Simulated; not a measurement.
## Pt/1 ML Fe on Pt(111), fcc site, 2 substrate layers: which magnetic order is lowest

Does Pt/1 ML Fe on Pt(111), fcc site, 2 substrate layers prefer parallel or opposed moments?

Method: PBE; plane-wave spin-polarised DFT, collinear, PAW, relaxation of atoms; PAW set soft_1.

## Step 1: Set-up

The cell holds 4 atoms: 3 Pt and 1 Fe. Cell: a = 2.773 Å, b = 2.773 Å, c = 20.479 Å, α = 90.0°, β = 90.0°, γ = 120.0°. pseudomorphic film on the measured substrate lattice, hard-sphere layer spacings, unrelaxed, 14 A of vacuum. Vacuum lies along c.

## Step 2: A first, coarse relaxation

The free atoms are relaxed at fixed cell.

Input file input.yaml:

```yaml
crystal:
  lattice:
    - [2.773131, 0.0, 0.0]
    - [-1.386566, 2.401602, 0.0]
    - [0.0, 0.0, 20.478936]
  atoms:
    - { symbol: Pt, position: [0.0, 0.0, 0.341815] }
    - { symbol: Pt, position: [0.666667, 0.333333, 0.45238] }
    - { symbol: Fe, position: [0.333333, 0.666667, 0.555282], spin: 2.8 }
    - { symbol: Pt, position: [0.0, 0.0, 0.658185] }
magnetization:
  spin_polarized: true
kpoints:
  mp_grid: { grid: [12, 12, 1] }
hamiltonian:
  xc: pbe
  pseudopotentials: { kind: paw, paw: { folder: soft_1 } }
scf:
  occupations: { method: fermi_dirac, width: 0.05 }
  lower_state_search: "off"
relax:
  adjacent_minimum: "off"
  f_tol: 0.05
  max_steps: 40
```

Started as:

```sh
$ dft run input.yaml --threads 4 --pin off --max-ram 8192MiB --backend cpu --events-out ev --progress --plain --runs-dir out
```

Numbers of over 12 decimals in the logs are rounded to 6 here.

What it wrote:

```text
Warning: the atoms were moved onto the symmetric positions of the space group found under crystal.symmetry.tolerance 1.0e-5 (fractional; no operation is sought that the atoms, as they stand in a round, miss by more than twice it, and no atom is moved by as much as it), and the run uses the moved positions. Before a round's move an operation carried an atom to 2.77e-6 Å from where it should land, the largest such dist [...]
Engine: dft, aarch64-unknown-linux-gnu
Pseudopotentials: kind: paw
Pseudopotential: Pt, paw, valence charge 18, recommended cutoff 420 eV (normal), soft_1/Pt.paw
Pseudopotential: Fe, paw, valence charge 16, recommended cutoff 420 eV (normal), soft_1/Fe.paw
Functional definition: PBE
  parameter kappa = 0.804
  parameter beta = 0.066725
  exchange = pbe_x(kappa = kappa, mu = beta*pi^2/3)
  correlation = pbe_c(beta = beta)
Crystal: 4 atoms, lattice volume = 136.389 Å³
Basis set: ecut = 420 eV, 2685 PW (Γ), exchange–correlation on 40×40×288 points (8 copies of the dense FFT grid, shifted against one another)
Bands: 44, of which v1, the nominal top of the filled ones, is band 35 counted from 1 (34 counted from 0)
Symmetry: 6 space group operations
Space group: P3m1 (ITA 156), of the structure as read, at distance tolerance 5.1e-5 Å
Magnetic group: BNS 156.49 (UNI 1279), of the structure as read, at distance tolerance 5.1e-5 Å
k-points: 19 of 144 (time reversal used)
Non-local potential: Pt, projectors of the file, l = 0: 3, l = 1: 2, l = 2: 2, l = 3: 1
Non-local potential: Fe, projectors of the file, l = 0: 3, l = 1: 2, l = 2: 3, l = 3: 1
PAW form: soft (Blöchl's): semilocal exchange-correlation on the pseudo side does not see the compensation charge
PAW one-centre angular grid: Pt, 590 points (default); XC on 64 Gauss nodes
PAW one-centre angular grid: Fe, 590 points (default); XC on 64 Gauss nodes
Initial density: superposition of atomic densities (neutral atoms: chi_scale 0, normalization atom)
Starting moments: Σ|m| = 2.8 μB on 1 of 4 sites
Initial wavefunctions: pseudopotential atomic-orbital guess
Functional: x = pbe(κ = 0.804, μ = 0.219515), c = pbe(β = 0.066725)
SCF iter   1: F=—  HF=-42059.922785 eV  |F-HF|=—  |Δ(HF+E_count)|=         —  Δρ=1.71e-1 (↑5.76e-2 ↓1.71e-1)  dr2=2.31e2  dr2_m=5.95e0  M=0.818 μB ∫|m|=0.977 μB  β_m=0.30  ethr=3.10e-3  ⟨swp⟩=9.6  Hψ=7639  notcnv=0  defer=1
preconditioner: auto → LDOS  [metal: Δε(μ)=0.009 eV  Ē_g=7.332 eV  σ=0.050 eV  W_gap=0.05  n_scr=14 (ndim 8)  ℏωp=19.6 eV  f_vac=0.516  D(μ)=4.67/eV (n_scr^D=16)]
spin=Collinear: LDOS preconditioning applied to the charge; magnetization (m = ρ↑ − ρ↓) channel mixes plain (no charge-response kernel on spin).
SCF iter   2: F=—  HF=-42055.233685 eV  |F-HF|=—  |Δ(HF+E_count)|=    4.69e0  Δρ=7.75e-2 (↑4.95e-2 ↓7.75e-2)  dr2=5.55e1  dr2_m=3.02e-1  M=1.793 μB ∫|m|=1.983 μB  β_m=0.30  ethr=3.10e-3  ⟨swp⟩=2.7  Hψ=3009  notcnv=0  defer=57
SCF iter   3: F=—  HF=-42053.826022 eV  |F-HF|=—  |Δ(HF+E_count)|=    1.41e0  Δρ=3.92e-2 (↑3.14e-2 ↓3.92e-2)  dr2=4.74e0  dr2_m=1.41e0  M=3.279 μB ∫|m|=3.317 μB  β_m=1.00  ethr=3.10e-3  ⟨swp⟩=2.4  Hψ=2728  notcnv=0  defer=52
SCF iter   4: F=—  HF=-42053.736225 eV  |F-HF|=—  |Δ(HF+E_count)|=   8.98e-2  Δρ=1.06e-2 (↑8.33e-3 ↓1.06e-2)  dr2=1.68e0  dr2_m=6.02e-2  M=3.524 μB ∫|m|=3.622 μB  β_m=1.00  ethr=3.10e-3  ⟨swp⟩=2.0  Hψ=2080  notcnv=0  defer=54
SCF iter   5: F=—  HF=-42053.848789 eV  |F-HF|=—  |Δ(HF+E_count)|=   1.13e-1  Δρ=6.25e-3 (↑3.11e-3 ↓6.25e-3)  dr2=1.88e-1  dr2_m=5.69e-3  M=3.432 μB ∫|m|=3.579 μB  β_m=0.30  ethr=2.40e-3  ⟨swp⟩=2.2  Hψ=1890  notcnv=0  defer=53
Mixer restart at iter 5: flushing history
spin-set hold released at iteration 5 (site moments contracting): the magnetisation degrees of freedom join the quasi-Newton model from the next iteration; the mixer history was flushed
SCF iter   6: F=—  HF=-42053.969848 eV  |F-HF|=—  |Δ(HF+E_count)|=   1.21e-1  Δρ=3.71e-3 (↑3.71e-3 ↓2.65e-3)  dr2=4.74e-2  dr2_m=6.77e-3  M=3.527 μB ∫|m|=3.674 μB  β_m=0.65  ethr=2.69e-4  ⟨swp⟩=2.3  Hψ=2556  notcnv=0  defer=49
SCF iter   7: F=—  HF=-42054.115053 eV  |F-HF|=—  |Δ(HF+E_count)|=   1.45e-1  Δρ=7.36e-3 (↑2.88e-3 ↓7.36e-3)  dr2=1.71e-1  dr2_m=3.06e-2  M=3.722 μB ∫|m|=3.876 μB  β_m=0.82  ethr=6.77e-5  ⟨swp⟩=2.1  Hψ=3139  notcnv=0  defer=49
SCF iter   8: F=—  HF=-42054.129546 eV  |F-HF|=—  |Δ(HF+E_count)|=   1.45e-2  Δρ=4.13e-3 (↑4.13e-3 ↓2.10e-3)  dr2=3.78e-2  dr2_m=8.25e-3  M=3.714 μB ∫|m|=3.881 μB  β_m=0.67  ethr=6.77e-5  ⟨swp⟩=2.4  Hψ=3157  notcnv=0  defer=49
SCF iter   9: F=—  HF=-42054.125312 eV  |F-HF|=—  |Δ(HF+E_count)|=   4.23e-3  Δρ=2.33e-3 (↑9.61e-4 ↓2.33e-3)  dr2=1.74e-2  dr2_m=7.71e-4  M=3.733 μB ∫|m|=3.904 μB  β_m=0.53  ethr=5.40e-5  ⟨swp⟩=2.2  Hψ=3231  notcnv=0  defer=49
SCF iter  10: F=—  HF=-42054.123727 eV  |F-HF|=—  |Δ(HF+E_count)|=   1.59e-3  Δρ=3.76e-4 (↑2.33e-4 ↓3.76e-4)  dr2=6.58e-4  dr2_m=6.86e-5  M=3.726 μB ∫|m|=3.900 μB  β_m=0.55  ethr=2.48e-5  ⟨swp⟩=2.1  Hψ=2510  notcnv=0  defer=50
SCF iter  11: F=—  HF=-42054.123743 eV  |F-HF|=—  |Δ(HF+E_count)|=   1.65e-5  Δρ=1.86e-4 (↑1.40e-4 ↓1.86e-4)  dr2=7.23e-5  dr2_m=2.81e-5  M=3.726 μB ∫|m|=3.902 μB  β_m=0.72  ethr=9.41e-7  ⟨swp⟩=2.0  Hψ=2499  notcnv=0  defer=50
SCF iter  12: F=-42054.123756 eV  HF=-42054.123770 eV  |F-HF|=1.38e-5  |Δ(HF+E_count)|=   2.68e-5  Δρ=8.98e-5 (↑6.10e-5 ↓8.98e-5)  dr2=1.83e-5  dr2_m=4.38e-6  M=3.729 μB ∫|m|=3.905 μB  ethr=8.93e-8  ⟨swp⟩=4.5  Hψ=5359  notcnv=0
SCF 1 converged in 12 iterations: F = -42054.123756 eV  dr2 = 1.83e-5
[...]
relax step   1: F+E_penalty+E_count = -42054.12375597 eV  Δ(F+E_penalty+E_count) = +0.000e0 eV  max|allowed force component| = 1.048e0 eV/Å  Δτ_max = 0.0000 Å  (12 SCF iters, dr2 threshold 6.25e-5 eV, accepted)
[...]
relax step   2: F+E_penalty+E_count = -42054.13538179 eV  Δ(F+E_penalty+E_count) = -1.163e-2 eV  max|allowed force component| = 5.430e-1 eV/Å  Δτ_max = 0.1984 Å  (8 SCF iters, dr2 threshold 6.87e-5 eV, accepted)
[...]
relax step   4: F+E_penalty+E_count = -42054.18138329 eV  Δ(F+E_penalty+E_count) = -2.701e-2 eV  max|allowed force component| = 1.807e-2 eV/Å  Δτ_max = 0.0738 Å  (6 SCF iters, dr2 threshold 9.72e-5 eV, accepted)
[...]
relax step   5: F+E_penalty+E_count = -42054.18142419 eV  Δ(F+E_penalty+E_count) = -4.090e-5 eV  max|allowed force component| = 1.944e-2 eV/Å  Δτ_max = 0.0000 Å  (6 SCF iters, accepted)
SCF converged after 6 iterations
Magnetization: 3.8044 μB (36.9022 up, 33.0978 down)
Absolute magnetization: 3.9833 μB (∫|ρ↑−ρ↓|, with the PAW one-centre terms)
Spin contamination: 0.1534 ħ² per cell (⟨S²⟩ above its minimum at these occupations)
Per-site moments (μB) at R_I (Å): [(0.025560, 1.143917), (0.355600, 1.082373), (3.075726, 1.082373), (0.329439, 1.090359)]
Free energy (F): -42054.181424 eV
Harris-Foulkes:  -42054.181424 eV  (|F-HF|=1.62e-8)
Internal energy: -42054.150927 eV  (E = F + TS)
E sigma→0 (E₀):  -42054.166176 eV
Entropy (-TS):   -0.030497 eV (-7.624 meV/atom)
Fermi energy:    6.147388 eV
--- Per-component energies (eV) ---
  E_band       = -1712.222455
  E_kinetic    = 2112.931663
  E_local      = -82542.556660  (includes V_loc(G=0)·N_el)
  E_nonlocal   = 903.735554
  E_hartree    = 40022.193688
  E_xc         = -803.875489
  E_vxc        = -951.011511  (∫ρ·V_xc dr)
  E_paw        = -29834.730458  (= ΣΔE_a)
  E_vpaw       = -1279.741769  (= ΣTr[D̂ρ^β])
  E_aug_tail   = 0.002252  (compensation charges beyond the density's cutoff)
  E_ewald      = 28088.148521
  E_smearing   = -0.030497  (= −TS)
  E_closure    = -0.000000  (closes the sum)
  Σ components = -42054.181424   (vs F -42054.181424, Δ=0.00e0)
--- Forces (eV/Å), atoms counted from 1 ---
  atom   1  Pt    -0.00000000     0.00000000     0.01718319
  atom   2  Pt     0.00000000    -0.00000000    -0.01944700
  atom   3  Fe     0.00000000    -0.00000000     0.00605221
  atom   4  Pt    -0.00000000     0.00000000    -0.00380670
  max |Σ_I F_I| component: 1.83e-5 eV/Å
--- Relaxed structure (5 steps of the walk, 5 accepted, 0 SCFs on fresh bases) ---
  F+E_penalty+E_count = -42054.18142419 eV   max|allowed force component| = 1.944e-2 eV/Å
  atoms:
    - { symbol: Pt, position: [-1.8583355938186843e-18, -1.3603960721889755e-18, 0.337504] }
    - { symbol: Pt, position: [0.666667, 0.333333, 0.454811] }
    - { symbol: Fe, position: [0.333333, 0.666667, 0.556322] }
    - { symbol: Pt, position: [3.6196185665515906e-19, 2.649744694735441e-19, 0.659025] }
```

Elapsed: 21 s, on 4 threads of Arm Neoverse V2, shared host; peak memory 0.51 GiB.

Relaxation path:

| step | energy less that of the first step (eV) | largest force component (eV/Å) |
| --- | --- | --- |
| 1 | 0.0000 | 1.0481 |
| 2 | -0.0116 | 0.5430 |
| 3 | -0.0306 | 0.6018 |
| 4 | -0.0576 | 0.0181 |
| 5 | -0.0577 | 0.0194 |

The run keeps the 6 symmetry operations that it works with, so distortions that break them were not tested.

The atoms that moved most (Å):

| atom | dx | dy | dz | length |
| --- | --- | --- | --- | --- |
| Pt1 | 0.000 | 0.000 | -0.088 | 0.088 |
| Pt2 | 0.000 | 0.000 | 0.050 | 0.050 |
| Fe3 | 0.000 | 0.000 | 0.021 | 0.021 |
| Pt4 | 0.000 | 0.000 | 0.017 | 0.017 |

The relaxed structure:

```xyz
4
Lattice="2.7731 0.0000 0.0000 -1.3866 2.4016 0.0000 0.0000 0.0000 20.4789" Properties=species:S:1:pos:R:3
Pt    0.0000    0.0000    6.9117
Pt    1.3866    0.8005    9.3140
Fe    0.0000    1.6011   11.3929
Pt    0.0000    0.0000   13.4961
```

The relaxation ends 14 meV an atom lower, with a largest force component of 0.019 eV/Å.

## Step 3: Relaxing the structure

The relaxation goes on from the geometry reached so far.

input.yaml, the sections that differ from step 2:

```yaml
crystal:
  lattice:
    - [2.77313106, 2.9e-07, 0.0]
    - [-1.38656578, 2.4016018, 0.0]
    - [0.0, 0.0, 20.478936]
  atoms:
    - { symbol: Pt, position: [0.0, 0.0, 0.33750408] }
    - { symbol: Pt, position: [0.66666667, 0.33333333, 0.45481084] }
    - { symbol: Fe, position: [0.33333333, 0.66666667, 0.55632241], spin: 2.8 }
    - { symbol: Pt, position: [0.0, 0.0, 0.65902467] }
kpoints:
  mp_grid: { grid: [18, 18, 1] }
relax:
  adjacent_minimum: "off"
  f_tol: 0.01
  max_steps: 60
# magnetization, hamiltonian, scf: as in step 2
```

What it wrote:

```text
[...]
Crystal: 4 atoms, lattice volume = 136.389 Å³
Basis set: ecut = 420 eV, 2685 PW (Γ), exchange–correlation on 40×40×288 points (8 copies of the dense FFT grid, shifted against one another)
Bands: 44, of which v1, the nominal top of the filled ones, is band 35 counted from 1 (34 counted from 0)
Symmetry: 6 space group operations
[...]
k-points: 37 of 324 (time reversal used)
[...]
Starting moments: Σ|m| = 2.8 μB on 1 of 4 sites
[...]
SCF iter   1: F=—  HF=-42059.808647 eV  |F-HF|=—  |Δ(HF+E_count)|=         —  Δρ=1.69e-1 (↑5.66e-2 ↓1.69e-1)  dr2=2.21e2  dr2_m=5.75e0  M=0.855 μB ∫|m|=1.038 μB  β_m=0.30  ethr=3.10e-3  ⟨swp⟩=9.6  Hψ=14809  notcnv=0  defer=4
[...]
SCF iter  14: F=-42054.171194 eV  HF=-42054.171195 eV  |F-HF|=5.68e-7  |Δ(HF+E_count)|=   2.56e-7  Δρ=1.14e-5 (↑1.14e-5 ↓9.13e-6)  dr2=6.03e-7  dr2_m=2.76e-8  M=3.807 μB ∫|m|=3.972 μB  ethr=3.49e-9  ⟨swp⟩=3.0  Hψ=11805  notcnv=0
SCF 1 converged in 14 iterations: F = -42054.171194 eV  dr2 = 6.03e-7
[...]
relax step   1: F+E_penalty+E_count = -42054.17119394 eV  Δ(F+E_penalty+E_count) = +0.000e0 eV  max|allowed force component| = 7.018e-2 eV/Å  Δτ_max = 0.0000 Å  (14 SCF iters, dr2 threshold 2.50e-6 eV, accepted)
[...]
relax step   2: F+E_penalty+E_count = -42054.17149326 eV  Δ(F+E_penalty+E_count) = -2.993e-4 eV  max|allowed force component| = 3.062e-2 eV/Å  Δτ_max = 0.0074 Å  (7 SCF iters, dr2 threshold 3.08e-7 eV, accepted)
[...]
relax step   3: F+E_penalty+E_count = -42054.17158645 eV  Δ(F+E_penalty+E_count) = -9.318e-5 eV  max|allowed force component| = 1.826e-3 eV/Å  Δτ_max = 0.0043 Å  (6 SCF iters, accepted)
SCF converged after 6 iterations
Magnetization: 3.8079 μB (36.9039 up, 33.0961 down)
Absolute magnetization: 3.9735 μB (∫|ρ↑−ρ↓|, with the PAW one-centre terms)
[...]
Per-site moments (μB) at R_I (Å): [(0.037315, 1.143917), (0.348654, 1.081940), (3.075687, 1.081940), (0.323302, 1.086906)]
Free energy (F): -42054.171586 eV
[...]
Internal energy: -42054.138665 eV  (E = F + TS)
E sigma→0 (E₀):  -42054.155126 eV
Entropy (-TS):   -0.032921 eV (-8.230 meV/atom)
Fermi energy:    6.144932 eV
[...]
--- Forces (eV/Å), atoms counted from 1 ---
  atom   1  Pt    -0.00000000     0.00000000    -0.00180555
  atom   2  Pt     0.00000000    -0.00000000     0.00027899
  atom   3  Fe     0.00000000    -0.00000000     0.00058186
  atom   4  Pt     0.00000000     0.00000000     0.00102826
  max |Σ_I F_I| component: 8.36e-5 eV/Å
--- Relaxed structure (3 steps of the walk, 3 accepted, 0 SCFs on fresh bases) ---
  F+E_penalty+E_count = -42054.17158645 eV   max|allowed force component| = 1.826e-3 eV/Å
  atoms:
    - { symbol: Pt, position: [0, 0, 0.337574] }
    - { symbol: Pt, position: [0.666667, 0.333333, 0.455002] }
    - { symbol: Fe, position: [0.333333, 0.666667, 0.556449] }
    - { symbol: Pt, position: [1.0594672777379896e-19, 0, 0.658637] }
```

Elapsed: 26 s, on 4 threads; peak memory 0.62 GiB.

Step by step:

```
step  energy less that of the first step (eV)  largest force component (eV/Å)
   1                                   0.0000                          0.0702
   2                                  -0.0003                          0.0306
   3                                  -0.0004                          0.0018
```

The run keeps the 6 symmetry operations that it works with, so distortions that break them were not tested.

Final coordinates:

```xyz
4
Lattice="2.7731 0.0000 0.0000 -1.3866 2.4016 0.0000 0.0000 0.0000 20.4789" Properties=species:S:1:pos:R:3
Pt    0.0000    0.0000    6.9132
Pt    1.3866    0.8005    9.3180
Fe    0.0000    1.6011   11.3955
Pt    0.0000    0.0000   13.4882
```

From the first step to the last the energy fell by 0.000 eV, and the largest move was 0.008 Å (Pt4).

(Part 1 of 2 ends here.)

[Logs and program files are shortened in this print: banners, set-up blocks, solver, clock and traceback lines can be left out without a mark of their own.]

[Logs are printed without paths, hosts, clocks, repeated set-up lines and the standing remarks that a program may print on its own settings, such as how far it seeks lower states.]

[Hosts, paths, dates, database ids (printed as entryN), source tags and the programs' standing remarks are cut or masked in the printed files.]

[Where a cell is said to come from a database of computed structures, the database is the Materials Project.]
